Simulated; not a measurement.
# SrZrO3 (model cell, started as cubic perovskite with Zr in the octahedra), mode at q = (0.25, -0.5, -0.5) of 188.7i cm⁻¹, pattern of space group no. 140: energy from the parent against largest atomic shift, fitted and tested on a withheld row

System: SrZrO3 (model cell, started as cubic perovskite with Zr in the octahedra), mode at q = (0.25, -0.5, -0.5) of 188.7i cm⁻¹, pattern of space group no. 140, 4 Sr, 4 Zr and 12 O in the cell. Cell as run: a = 5.792, b = 5.792, c = 9.158 Å, angles 71.6, 71.6, 90.0°, 20 atoms. From the study “SrZrO3 (model cell, started as cubic perovskite with Zr in the octahedra): following an unstable mode”.

Method: DFT LDA, scalar-relativistic, plane waves, PAW; PAW set soft_1. Settings shared by all rows: cutoff 420 eV. Each path keeps the symmetry of its pattern, so a lower phase may lie along a pattern not tried. The starting cell was built on a prototype and not taken from a measurement, so the phase need not exist.

The table, with one value held back:

```csv
largest atomic shift (Å),energy from the parent (meV/atom)
0,0.00
0.04,-0.67
0.08,-2.63
0.14,?
0.22,-17.58
0.32,-31.21
0.45,-41.54
0.6,-23.45
```

Q: Fit the rows given and predict the energy from the parent at largest atomic shift = 0.14 Å.

**Law.** Measured from the parent, where it is zero, the energy is expanded in even powers of the amplitude, as for a mode whose two signs are alike. In symbols, E = c2 u² + c4 u⁴ + c6 u⁶, with energy from the parent in meV/atom.

**Fit.** Least squares on 6 rows gives c2 = -416.237, c4 = 1129.38 and c6 = -428.108.

```csv
largest atomic shift (Å),computed,fit,computed − fit
0.04,-0.67,-0.663,-0.007
0.08,-2.63,-2.618,-0.012
0.22,-17.58,-17.549,-0.031
0.32,-31.21,-31.240,0.030
0.45,-41.54,-41.531,-0.009
0.6,-23.45,-23.451,0.001
```

The quadratic term is negative, so the parent is unstable along this mode; the fit's minimum lies at u = 0.457 Å, 41.6 meV/atom down.

**Prediction.** At largest atomic shift = 0.14 Å the law predicts -7.728 meV/atom. The computed value is -7.76 meV/atom, 0.032 below the prediction. The row lies between fitted rows, so this is an interpolation. The miss is 1.7 times the rms residual of the fit, 0.019.

Measured cost of this study's runs, whether or not they are used above (LDA, SrZrO3, cutoff 420 eV), all on 4 threads of Intel Xeon 6975P-C (Granite Rapids), shared host:

| run | atoms | k-mesh | q-mesh | runs | wall time |
| --- | --- | --- | --- | --- | --- |
| SCF | 5 | 4×4×4 | – | 1 | 1.1 s |
| cell relaxation | 5 | 6×6×6 | – | 1 | 2.6 s |
| cell relaxation | 5 | 8×8×8 | – | 1 | 1.3 s |
| DFPT phonons | 5 | 8×8×8 | – | 1 | 24 s |
| DFPT phonons | 5 | 8×8×8 | 4×4×4 | 1 | 4.6 min |
| SCF | 10 | 6×6×6 | – | 24 | 1 to 3 s each |
| cell relaxation | 10 | 6×6×6 | – | 6 | 3.7 to 27 s each |
| DFPT phonons | 10 | 6×6×6 | – | 3 | 2 to 3.5 min each |
| SCF | 20 | 4×4×4 | – | 8 | 3.8 to 4.2 s each |

[Logs are printed without paths, hosts, clocks, repeated set-up lines and the standing remarks that a program may print on its own settings, such as how far it seeks lower states.]

[Hosts, paths, dates, database ids (printed as entryN), source tags and the programs' standing remarks are cut or masked in the printed files.]
